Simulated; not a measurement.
## AlAgAsPSe6: complex band structure

Aim: relax a made-up compound, AlAgAsPSe6, and see how good a tunnel barrier it would be. It is built by putting As for part of the P in the AlAgP2Se6 structure of space group C2, with the volume rescaled by atomic radii. The parent structure comes from the Materials Project.

Program: an electronic-structure code. Level of theory: PBE DFT, plane waves, PAW files, in the first sound run; inputs show where later runs differ. Results are calculated unless marked as measured.

The structure was built from a prototype and need not be the compound's stable phase.

### 1. The structure

The cell holds 10 atoms: 1 Al, 1 Ag, 1 P, 1 As and 6 Se. Cell: a = 6.468 Å, b = 6.468 Å, c = 7.429 Å, α = 98.0°, β = 98.0°, γ = 120.0°. It derives from AlAgP2Se6. As for part of the P in the AlAgP2Se6 structure of space group C2.

### 2. Relaxing the new crystal

The substituted atoms don't fit the parent's cell, so cell and atoms relax together. A small smearing keeps the run stable in case the gap closes on the way.

input.yaml

```yaml
crystal:
  lattice:
    - [3.2322903557, -5.602526785, 0.0]
    - [3.2322903557, 5.602526785, 0.0]
    - [-2.0742136016, 0.0, 7.133446001]
  atoms:
    - { symbol: Al, position: [0.667063, 0.332937, 0.0] }
    - { symbol: Ag, position: [0.332984, 0.667016, 0.0] }
    - { symbol: P, position: [0.949484, 0.949237, 0.841466] }
    - { symbol: As, position: [0.050763, 0.050516, 0.158534] }
    - { symbol: Se, position: [0.879196, 0.566573, 0.756268] }
    - { symbol: Se, position: [0.608947, 0.963814, 0.755739] }
    - { symbol: Se, position: [0.036186, 0.391053, 0.244261] }
    - { symbol: Se, position: [0.433427, 0.120804, 0.243732] }
    - { symbol: Se, position: [0.276665, 0.234716, 0.757111] }
    - { symbol: Se, position: [0.765284, 0.723335, 0.242889] }
kpoints:
  mp_grid: { grid: [4, 4, 4] }
scf:
  occupations: { method: gaussian, width: 0.03 }
hamiltonian:
  xc: pbe
output:
  forces: true
  stress: true
relax:
  f_tol: 0.02
  max_steps: 60
  cell: {}
```

The run is started by

```
$ dft run input.yaml --threads 2 --pin off --max-ram 4096MiB --backend cpu --events-out ev --progress --plain --runs-dir out
```

Numbers of over 12 decimals in the logs are rounded to 6 here.

Output:

```text
Engine: dft, aarch64-unknown-linux-gnu
Pseudopotentials: kind: paw
Pseudopotential: Al, paw, valence charge 3, recommended cutoff 420 eV (normal), Al.paw
Pseudopotential: Ag, paw, valence charge 19, recommended cutoff 420 eV (normal), Ag.paw
Pseudopotential: P, paw, valence charge 5, recommended cutoff 420 eV (normal), P.paw
Pseudopotential: As, paw, valence charge 15, recommended cutoff 420 eV (normal), As.paw
Pseudopotential: Se, paw, valence charge 16, recommended cutoff 420 eV (normal), Se.paw
Functional definition: PBE
  parameter kappa = 0.804
  parameter beta = 0.066725
  exchange = pbe_x(kappa = kappa, mu = beta*pi^2/3)
  correlation = pbe_c(beta = beta)
Crystal: 10 atoms, lattice volume = 258.359 Å³
Basis set: ecut = 420 eV, 5061 PW (Γ), exchange–correlation on 90×90×100 points (8 copies of the dense FFT grid, shifted against one another)
Bands: 83, of which v1, the nominal top of the filled ones, is band 69 counted from 1 (68 counted from 0)
Symmetry: 1 space group operations
Space group: P1 (ITA 1), of the structure as read, at distance tolerance 6.4e-5 Å
k-points: 36 of 64 (time reversal used)
Non-local potential: Al, projectors of the file, l = 0: 2, l = 1: 2, l = 2: 1
Non-local potential: Ag, projectors of the file, l = 0: 3, l = 1: 2, l = 2: 2, l = 3: 1
Non-local potential: P, projectors of the file, l = 0: 2, l = 1: 2, l = 2: 2
Non-local potential: As, projectors of the file, l = 0: 2, l = 1: 2, l = 2: 3, l = 3: 1
Non-local potential: Se, projectors of the file, l = 0: 2, l = 1: 2, l = 2: 3, l = 3: 1
PAW form: soft (Blöchl's): semilocal exchange-correlation on the pseudo side does not see the compensation charge
PAW one-centre angular grid: Al, 110 points (default); XC on 64 Gauss nodes
PAW one-centre angular grid: Ag, 590 points (default); XC on 64 Gauss nodes
PAW one-centre angular grid: P, 110 points (default); XC on 64 Gauss nodes
PAW one-centre angular grid: As, 590 points (default); XC on 64 Gauss nodes
PAW one-centre angular grid: Se, 590 points (default); XC on 64 Gauss nodes
Initial density: superposition of atomic densities (neutral atoms: chi_scale 0, normalization atom), corrected by the library's trained network
Initial wavefunctions: pseudopotential atomic-orbital guess
Functional: x = pbe(κ = 0.804, μ = 0.219515), c = pbe(β = 0.066725)
SCF iter   1: F=—  HF=-46556.718587 eV  |F-HF|=—  |Δ(HF+E_count)|=         —  Δρ=1.40e-3  dr2=4.25e-3  ethr=1.77e-3  ⟨swp⟩=6.4  Hψ=11193  notcnv=0  defer=32
preconditioner: auto → Resta (q_TF=auto, 2.458 Å⁻¹)  ε∞=4.5  [insulator: Δε(μ)=1.036 eV  Ē_g=9.534 eV  σ=0.030 eV  W_gap=1.00  n_scr=72 (ndim 8)  ℏωp=17.9 eV  f_vac=0.144  D(μ)=0.00/eV (n_scr^D=0)  ε∞_Penn≈4.5]
SCF iter   2: F=—  HF=-46556.716081 eV  |F-HF|=—  |Δ(HF+E_count)|=   2.51e-3  Δρ=7.97e-4  dr2=1.42e-3  ethr=3.08e-6  ⟨swp⟩=3.0  Hψ=5443  notcnv=0  defer=155
SCF iter   3: F=—  HF=-46556.716573 eV  |F-HF|=—  |Δ(HF+E_count)|=   4.92e-4  Δρ=2.64e-4  dr2=2.33e-4  ethr=1.03e-6  ⟨swp⟩=2.0  Hψ=3623  notcnv=0  defer=155
SCF iter   4: F=—  HF=-46556.716649 eV  |F-HF|=—  |Δ(HF+E_count)|=   7.60e-5  Δρ=8.04e-5  dr2=2.47e-5  ethr=1.69e-7  ⟨swp⟩=3.0  Hψ=5156  notcnv=0  defer=155
SCF iter   5: F=—  HF=-46556.716661 eV  |F-HF|=—  |Δ(HF+E_count)|=   1.21e-5  Δρ=3.22e-5  dr2=4.33e-6  ethr=1.79e-8  ⟨swp⟩=2.0  Hψ=5099  notcnv=0  defer=155
SCF iter   6: F=—  HF=-46556.716663 eV  |F-HF|=—  |Δ(HF+E_count)|=   1.16e-6  Δρ=1.13e-5  dr2=4.56e-7  ethr=3.14e-9  ⟨swp⟩=2.0  Hψ=5099  notcnv=0  defer=155
SCF iter   7: F=-46556.716663 eV  HF=-46556.716663 eV  |F-HF|=4.17e-8  |Δ(HF+E_count)|=   5.29e-7  Δρ=4.14e-6  dr2=7.12e-8  ethr=7.25e-11  ⟨swp⟩=5.0  Hψ=10152  notcnv=0
SCF 1 converged in 7 iterations: F = -46556.716663 eV  dr2 = 7.12e-8
  greatest PAW one-centre occupation: 1.000 electrons in one spin orbital (limit 2), on the Ag atom at site 1 (counted from 0), in its partial waves of l = 0
relax step   1: F+E_penalty+E_count = -46556.71666309 eV  Δ(F+E_penalty+E_count) = +0.000e0 eV  max|allowed force component| = 1.492e0 eV/Å  Δτ_max = 0.0000 Å  P = +1.787 GPa  Ω = 258.359 Å³  (7 SCF iters, dr2 threshold 1.00e-7 eV, accepted)
Crystal: 10 atoms, lattice volume = 262.816 Å³
Basis set: ecut = 420 eV, 5141 PW (Γ), exchange–correlation on 90×90×100 points (8 copies of the dense FFT grid, shifted against one another)
Initial density: handed on by an earlier stage of this run
Initial wavefunctions: those handed on with the density
iter 1 solved again at ethr=3.44e-5 eV; its pass at ethr=3.10e-3 eV (dr2=4.74e-2 eV) is discarded
SCF iter   1: F=—  HF=-46557.015999 eV  |F-HF|=—  |Δ(HF+E_count)|=         —  Δρ=4.52e-3  dr2=4.69e-2  ethr=3.44e-5  ⟨swp⟩=3.7  Hψ=13425  notcnv=0
preconditioner: auto → Resta (q_TF=auto, 2.451 Å⁻¹)  ε∞=4.5  [insulator: Δε(μ)=0.929 eV  Ē_g=9.445 eV  σ=0.030 eV  W_gap=1.00  n_scr=72 (ndim 8)  ℏωp=17.7 eV  f_vac=0.164  D(μ)=0.00/eV (n_scr^D=0)  ε∞_Penn≈4.5]
SCF iter   2: F=—  HF=-46557.008187 eV  |F-HF|=—  |Δ(HF+E_count)|=   7.81e-3  Δρ=2.33e-3  dr2=1.09e-2  ethr=3.40e-5  ⟨swp⟩=2.0  Hψ=4021  notcnv=0
SCF iter   3: F=—  HF=-46557.007310 eV  |F-HF|=—  |Δ(HF+E_count)|=   8.77e-4  Δρ=6.85e-4  dr2=1.20e-3  ethr=7.90e-6  ⟨swp⟩=2.7  Hψ=5608  notcnv=0
SCF iter   4: F=—  HF=-46557.007201 eV  |F-HF|=—  |Δ(HF+E_count)|=   1.09e-4  Δρ=2.29e-4  dr2=1.66e-4  ethr=8.73e-7  ⟨swp⟩=2.0  Hψ=5437  notcnv=0
SCF iter   5: F=—  HF=-46557.007234 eV  |F-HF|=—  |Δ(HF+E_count)|=   3.30e-5  Δρ=6.52e-5  dr2=1.79e-5  ethr=1.20e-7  ⟨swp⟩=2.6  Hψ=5452  notcnv=0
SCF iter   6: F=—  HF=-46557.007244 eV  |F-HF|=—  |Δ(HF+E_count)|=   1.03e-5  Δρ=2.95e-5  dr2=3.66e-6  ethr=1.30e-8  ⟨swp⟩=2.0  Hψ=5423  notcnv=0
SCF iter   7: F=-46557.007246 eV  HF=-46557.007246 eV  |F-HF|=4.67e-7  |Δ(HF+E_count)|=   1.87e-6  Δρ=9.51e-6  dr2=3.41e-7  ethr=7.25e-10  ⟨swp⟩=5.0  Hψ=11192  notcnv=0
SCF 2 converged in 7 iterations: F = -46557.007246 eV  dr2 = 3.41e-7
relax step   2: F+E_penalty+E_count = -46557.00724650 eV  Δ(F+E_penalty+E_count) = -2.906e-1 eV  max|allowed force component| = 2.843e-1 eV/Å  Δτ_max = 0.1087 Å  P = +0.609 GPa  Ω = 262.816 Å³  energy of the carried Pulay correction = -5.043e-4 eV  (7 SCF iters, dr2 threshold 1.00e-6 eV, accepted)
Crystal: 10 atoms, lattice volume = 268.093 Å³
Basis set: ecut = 420 eV, 5233 PW (Γ), exchange–correlation on 90×90×100 points (8 copies of the dense FFT grid, shifted against one another)
iter 1 solved again at ethr=1.16e-5 eV; its pass at ethr=3.10e-3 eV (dr2=1.60e-2 eV) is discarded
[...]
relax step   4: F+E_penalty+E_count = -46557.03800137 eV  Δ(F+E_penalty+E_count) = -3.334e-3 eV  max|allowed force component| = 6.855e-2 eV/Å  Δτ_max = 0.0233 Å  P = +0.028 GPa  Ω = 269.496 Å³  energy of the carried Pulay correction = -1.244e-3 eV  (6 SCF iters, dr2 threshold 4.52e-7 eV, accepted)
[...]
relax step   5: F+E_penalty+E_count = -46557.04073508 eV  Δ(F+E_penalty+E_count) = -2.734e-3 eV  max|allowed force component| = 3.033e-2 eV/Å  Δτ_max = 0.0344 Å  P = +0.030 GPa  Ω = 273.337 Å³  energy of the carried Pulay correction = -1.661e-3 eV  (7 SCF iters, dr2 threshold 2.94e-7 eV, accepted)
[...]
relax step   6: F+E_penalty+E_count = -46557.04123268 eV  Δ(F+E_penalty+E_count) = -4.976e-4 eV  max|allowed force component| = 1.220e-2 eV/Å  Δτ_max = 0.0087 Å  P = +0.028 GPa  Ω = 273.994 Å³  energy of the carried Pulay correction = -1.732e-3 eV  (6 SCF iters, dr2 threshold 5.75e-8 eV, accepted)
[...]
relax step   7: F+E_penalty+E_count = -46557.04140973 eV  Δ(F+E_penalty+E_count) = -1.771e-4 eV  max|allowed force component| = 9.598e-3 eV/Å  Δτ_max = 0.0054 Å  P = -0.001 GPa  Ω = 274.780 Å³  energy of the carried Pulay correction = -1.816e-3 eV  (7 SCF iters, dr2 threshold 1.12e-8 eV, accepted)
[...]
relax step   8: F+E_penalty+E_count = -46557.04143028 eV  Δ(F+E_penalty+E_count) = -2.055e-5 eV  max|allowed force component| = 9.493e-3 eV/Å  Δτ_max = 0.0060 Å  P = -0.008 GPa  Ω = 275.646 Å³  energy of the carried Pulay correction = -1.909e-3 eV  (9 SCF iters, accepted)
[...]
relax step   9: F+E_penalty+E_count = -46557.04142018 eV  Δ(F+E_penalty+E_count) = +1.010e-5 eV  max|allowed force component| = 5.494e-3 eV/Å  Δτ_max = 0.0048 Å  P = -0.004 GPa  Ω = 276.280 Å³  energy of the carried Pulay correction = -1.977e-3 eV  (9 SCF iters, accepted)
Basis set: ecut = 420 eV, 5393 PW (Γ), exchange–correlation on 90×90×108 points (8 copies of the dense FFT grid, shifted against one another)
Initial wavefunctions: pseudopotential atomic-orbital guess (no wavefunctions were taken with the density)
iter 1 solved again at ethr=3.33e-7 eV; its pass at ethr=3.10e-3 eV (dr2=4.60e-4 eV) is discarded
SCF iter   1: F=—  HF=-46557.003790 eV  |F-HF|=—  |Δ(HF+E_count)|=         —  Δρ=7.62e-4  dr2=4.47e-5  ethr=3.33e-7  ⟨swp⟩=4.1  Hψ=19638  notcnv=0
preconditioner: auto → Resta (q_TF=auto, 2.430 Å⁻¹)  ε∞=4.4  [insulator: Δε(μ)=0.869 eV  Ē_g=9.395 eV  σ=0.030 eV  W_gap=1.00  n_scr=72 (ndim 8)  ℏωp=17.3 eV  f_vac=0.199  D(μ)=0.00/eV (n_scr^D=0)  ε∞_Penn≈4.4]
SCF iter   2: F=—  HF=-46557.030123 eV  |F-HF|=—  |Δ(HF+E_count)|=   2.63e-2  Δρ=3.85e-4  dr2=1.05e-5  ethr=3.24e-8  ⟨swp⟩=3.0  Hψ=5186  notcnv=0
SCF iter   3: F=—  HF=-46557.043502 eV  |F-HF|=—  |Δ(HF+E_count)|=   1.34e-2  Δρ=6.67e-5  dr2=8.57e-7  ethr=7.60e-9  ⟨swp⟩=3.0  Hψ=4829  notcnv=0
SCF iter   4: F=—  HF=-46557.043971 eV  |F-HF|=—  |Δ(HF+E_count)|=   4.69e-4  Δρ=8.45e-6  dr2=8.31e-8  ethr=6.21e-10  ⟨swp⟩=2.2  Hψ=5304  notcnv=0
SCF iter   5: F=—  HF=-46557.043976 eV  |F-HF|=—  |Δ(HF+E_count)|=   5.46e-6  Δρ=2.48e-6  dr2=1.93e-8  ethr=6.02e-11  ⟨swp⟩=3.0  Hψ=5543  notcnv=0
SCF iter   6: F=—  HF=-46557.043976 eV  |F-HF|=—  |Δ(HF+E_count)|=   1.93e-7  Δρ=8.45e-7  dr2=3.79e-9  ethr=1.40e-11  ⟨swp⟩=2.0  Hψ=5295  notcnv=0
SCF iter   7: F=—  HF=-46557.043976 eV  |F-HF|=—  |Δ(HF+E_count)|=   1.54e-8  Δρ=3.62e-7  dr2=1.09e-9  ethr=2.75e-12  ⟨swp⟩=2.0  Hψ=4248  notcnv=0
SCF iter   8: F=—  HF=-46557.043976 eV  |F-HF|=—  |Δ(HF+E_count)|=   1.79e-9  Δρ=2.02e-7  dr2=4.62e-10  ethr=1.00e-12  ⟨swp⟩=2.0  Hψ=4248  notcnv=0
SCF iter   9: F=—  HF=-46557.043976 eV  |F-HF|=—  |Δ(HF+E_count)|=  5.31e-10  Δρ=9.64e-8  dr2=1.13e-10  ethr=1.00e-12  ⟨swp⟩=2.0  Hψ=3630  notcnv=0
SCF iter  10: F=-46557.043976 eV  HF=-46557.043976 eV  |F-HF|=7.28e-12  |Δ(HF+E_count)|=  4.37e-11  Δρ=4.02e-8  dr2=7.94e-12  ethr=1.00e-12  ⟨swp⟩=5.0  Hψ=9262  notcnv=0
SCF 10 converged in 10 iterations: F = -46557.043976 eV  dr2 = 7.94e-12
relax step  10: F+E_penalty+E_count = -46557.04397623 eV  Δ(F+E_penalty+E_count) = -2.556e-3 eV  max|allowed force component| = 5.567e-3 eV/Å  Δτ_max = 0.0000 Å  P = +0.003 GPa  Ω = 276.280 Å³  stress off target by 1.40e-2 GPa  SCF on the basis re-selected at this cell (its energy is not comparable with the rows above)  (10 SCF iters)
basis re-selected at this cell: Δ(F+E_penalty+E_count) = -2.556e-3 eV, ΔP = +0.007 GPa vs the last step (what re-selecting the basis moved, of the pressure what is left beyond the Pulay correction that the steps carried, after the strain that the cell walked since its last selection, with what the two solves' SCF thresholds leave and, on support functions, any second-order correction that the steps lacked; it is no measure of the basis error at this ecutwfc). The dense FFT grid was sized anew with the basis: this SCF ran on 45×45×54 points, the steps before it on 45×45×50, so part of this shift can come from that change (see relax.cell in the input reference). [rest of the remark cut]
SCF converged after 10 iterations
Free energy (F): -46557.043976 eV
Harris-Foulkes:  -46557.043976 eV  (|F-HF|=7.28e-12)
Internal energy: -46557.043976 eV  (E = F + TS)
E sigma→0 (E₀):  -46557.043976 eV
Fermi energy:    6.314298 eV
--- Per-component energies (eV) ---
  E_band       = -3225.742342
  E_kinetic    = 1431.179999
  E_local      = -24088.782862  (includes V_loc(G=0)·N_el)
  E_nonlocal   = -4116.094048
  E_hartree    = 11710.450855
  E_xc         = -987.452848
  E_vxc        = -988.591859  (∫ρ·V_xc dr)
  E_paw        = -18245.667675  (= ΣΔE_a)
  E_vpaw       = 1115.648281  (= ΣTr[D̂ρ^β])
  E_aug_tail   = -0.003291  (compensation charges beyond the density's cutoff)
  E_ewald      = -12260.674107
  E_smearing   = -0.000000  (= −TS)
  E_closure    = 0.000000  (closes the sum)
  Σ components = -46557.043976   (vs F -46557.043976, Δ=0.00e0)
--- Forces (eV/Å), atoms counted from 1 ---
  atom   1  Al    -0.00030963    -0.00052568     0.00556694
  atom   2  Ag    -0.00022958    -0.00014828    -0.00392181
  atom   3  P     -0.00080422    -0.00080337     0.00227364
  atom   4  As    -0.00038342    -0.00042568    -0.00276273
  atom   5  Se     0.00454327     0.00146578    -0.00037775
  atom   6  Se     0.00224089    -0.00441550     0.00330107
  atom   7  Se    -0.00095426     0.00026134    -0.00201817
  atom   8  Se    -0.00056789     0.00066352    -0.00161566
  atom   9  Se    -0.00434959     0.00326439    -0.00043156
  atom  10  Se     0.00081442     0.00066341    -0.00001450
  max |Σ_I F_I| component: 5.29e-7 eV/Å
--- Stress (GPa, compression-positive) ---
       -0.003250       0.000761      -0.005615
        0.000762       0.001548       0.002470
       -0.005614       0.002470       0.011802
  P = ⅓ Tr σ = 0.0034 GPa (0.034 kbar)
--- Relaxed structure (9 steps of the walk, 9 accepted, 1 SCFs on fresh bases) ---
  F+E_penalty+E_count = -46557.04397623 eV   max|allowed force component| = 5.567e-3 eV/Å   (the final SCF, on the basis selected at the relaxed cell)
  cell:  # Å, volume = 276.2796 Å³
    - [3.237398, -5.607543, 0.00157508]
    - [3.238028, 5.607906, -0.00300835]
    - [-2.079275, -0.00303455, 7.608869]
  atoms:
    - { symbol: Al, position: [0.664849, 0.331138, -0.00672418] }
    - { symbol: Ag, position: [0.335112, 0.669278, 0.00609114] }
    - { symbol: P, position: [0.950701, 0.950468, 0.847148] }
    - { symbol: As, position: [0.050533, 0.050641, 0.157025] }
    - { symbol: Se, position: [0.887249, 0.574607, 0.771423] }
    - { symbol: Se, position: [0.614255, 0.965489, 0.771148] }
    - { symbol: Se, position: [0.024210, 0.404284, 0.227717] }
    - { symbol: Se, position: [0.453224, 0.122387, 0.227478] }
    - { symbol: Se, position: [0.278029, 0.238424, 0.771371] }
    - { symbol: Se, position: [0.741836, 0.693286, 0.227323] }
```

Elapsed: 4.9 min, on 2 threads of Arm Neoverse V2, shared host; peak memory 0.97 GiB; 9.7 min of CPU time.

Step by step:

```tsv
step	energy less that of the first step (eV)	largest force component (eV/Å)	pressure (GPa)	volume (Å³)
1	0.0000	1.4915	1.79	258.36
2	-0.2906	0.2843	0.61	262.82
3	-0.3180	0.0850	0.07	268.09
4	-0.3213	0.0686	0.03	269.50
5	-0.3241	0.0303	0.03	273.34
6	-0.3246	0.0122	0.03	273.99
7	-0.3247	0.0096	0.00	274.78
8	-0.3248	0.0095	-0.01	275.65
9	-0.3248	0.0055	0.00	276.28
10*	-0.3273	0.0056	0.00	276.28
```

Relaxation steps marked * repeat the geometry before them on a plane-wave basis chosen anew for their cell, so energy and pressure can jump there.

```tsv
cell as run	before	after	change
a (Å)	6.468	6.475	+0.1 %
b (Å)	6.468	6.476	+0.1 %
c (Å)	7.429	7.888	+6.2 %
α (°)	98.02	97.62	-0.4 %
β (°)	98.02	97.54	-0.5 %
γ (°)	120.04	120.00	-0.0 %
volume (Å³/atom)	25.84	27.63	+6.9 %
```

The atoms that moved most (Å, as changes of fractional coordinates times the final cell):

```tsv
atom	dx	dy	dz	length
Se7	0.038	0.141	-0.126	0.193
Se8	0.103	-0.102	-0.124	0.191
Se10	-0.141	-0.037	-0.118	0.188
Se6	-0.009	-0.020	0.117	0.119
Se5	0.021	0.000	0.115	0.117
Se9	-0.013	0.013	0.108	0.110
Al1	0.001	0.002	-0.051	0.051
Ag2	0.002	0.001	0.046	0.046
```

Numbers from this step:

- free energy: -46557.0440 eV
- Fermi energy: 6.314 eV
- pressure: 0.003366 GPa

The largest force component on a free atom ends at 0.0056 eV/Å.

### 3. The bulk crystal and its band edges

The energy window and the wavevectors of the next steps follow from the band edges, so these are searched first, off the mesh as well.

input.yaml

```yaml
crystal:
  lattice:
    - [3.2373983896, -5.6075429733, 0.0015750784]
    - [3.2380283303, 5.6079064077, -0.0030083478]
    - [-2.0792751965, -0.0030345464, 7.6088686153]
  atoms:
    - { symbol: Al, position: [0.664849161, 0.3311381682, -0.006724175] }
    - { symbol: Ag, position: [0.3351124415, 0.6692776787, 0.0060911405] }
    - { symbol: P, position: [0.9507010361, 0.950468089, 0.8471482188] }
    - { symbol: As, position: [0.0505329335, 0.0506409447, 0.1570247909] }
    - { symbol: Se, position: [0.8872488437, 0.574606585, 0.7714225482] }
    - { symbol: Se, position: [0.6142552857, 0.9654888454, 0.771147672] }
    - { symbol: Se, position: [0.0242100902, 0.4042836085, 0.2277170393] }
    - { symbol: Se, position: [0.4532240634, 0.1223872139, 0.2274780805] }
    - { symbol: Se, position: [0.2780289945, 0.2384243513, 0.7713712158] }
    - { symbol: Se, position: [0.7418361504, 0.6932855153, 0.2273234691] }
kpoints:
  mp_grid: { grid: [4, 4, 4] }
  band_path: { path: [VBM, CBM], npoints: 30 }
scf:
  occupations: { method: fixed }
hamiltonian:
  xc: pbe
output:
  eigenvalues: true
  write_potential: true
  write_density: true
  volumetric_format: npy
```

Output:

```text
[...]
Crystal: 10 atoms, lattice volume = 276.280 Å³
Basis set: ecut = 420 eV, 5393 PW (Γ)
Bands: 83, of which v1, the nominal top of the filled ones, is band 69 counted from 1 (68 counted from 0)
Symmetry: 1 space group operations
[...]
k-points: 36 of 64 (time reversal used)
[...]
SCF iter   1: F=—  HF=-46557.046546 eV  |F-HF|=—  |Δ(HF+E_count)|=         —  Δρ=1.58e-3  dr2=8.21e-3  ethr=1.77e-3  ⟨swp⟩=5.0  Hψ=9419  notcnv=0  defer=422
[...]
SCF iter   8: F=-46557.044037 eV  HF=-46557.044037 eV  |F-HF|=1.73e-8  |Δ(HF+E_count)|=   3.33e-7  Δρ=2.35e-6  dr2=2.65e-8  ethr=7.25e-11  ⟨swp⟩=11.1  Hψ=12225  notcnv=0
SCF 1 converged in 8 iterations: F = -46557.044037 eV  dr2 = 2.65e-8
[...]
NSCF: frozen V_eff on 112 k-points
[...]
SCF converged after 8 iterations
Free energy (F): -46557.044037 eV
[...]
Internal energy: -46557.044037 eV  (E = F + TS)
E sigma→0 (E₀):  -46557.044037 eV
Fermi energy:    5.878768 eV
[...]
--- Band table (eV; the first three rows and the last of 36) ---
  k-point 0: bands = [... 65 lower, 5.0600, 5.0765, 5.8260, 5.8652, 6.7499, 7.3785, 8.6426, 8.7250, ... 10 higher]
  k-point 1: bands = [... 65 lower, 5.0582, 5.0650, 5.8494, 5.8551, 6.8070, 7.4232, 8.6908, 8.7080, ... 10 higher]
  k-point 2: bands = [... 65 lower, 5.0497, 5.0604, 5.8381, 5.8788, 6.8401, 7.4597, 8.6275, 8.7604, ... 10 higher]
  k-point 35: bands = [... 65 lower, 4.3597, 4.7697, 5.5220, 5.6734, 7.1526, 7.8254, 8.4928, 8.6473, ... 10 higher]
```

The job ended after 5.7 min (2 threads; peak memory 1.4 GiB).

Reading the cycles: dr2 is the Hartree energy of the density residual (eV), the measure of convergence; HF is the Harris–Foulkes estimate of the energy, which meets the free energy F at convergence.

Numbers from this step:

* Fermi energy: 5.879 eV
* gap on the k-mesh: 0.8711 eV
* gap on path: 0.8711 eV, by band count; negative where bands overlap
* direct gap on path: 0.8847 eV
* edge places on path: 0, 0.4129 1/A along the path

Electronic bands along the path, in eV, zero at the Fermi level (highest filled level under fixed occupations); v1 is the highest filled band, c1 the lowest empty one:

```tsv
point	v4	v3	v2	v1	c1	c2	c3	c4
VBM	-0.83	-0.82	-0.04	0.00	0.96	1.58	2.75	2.88
halfway	-0.82	-0.81	-0.03	-0.02	0.93	1.54	2.81	2.83
CBM	-0.82	-0.80	-0.05	-0.01	0.87	1.50	2.76	2.85
```

The searched edges give 0.871 eV, as on the mesh.

(Continued in part 2 of 2.)

[Logs are printed without paths, hosts, clocks, repeated set-up lines and the standing remarks that a program may print on its own settings, such as how far it seeks lower states.]

[Hosts, paths, dates, database ids (printed as entryN), source tags and the programs' standing remarks are cut or masked in the printed files.]
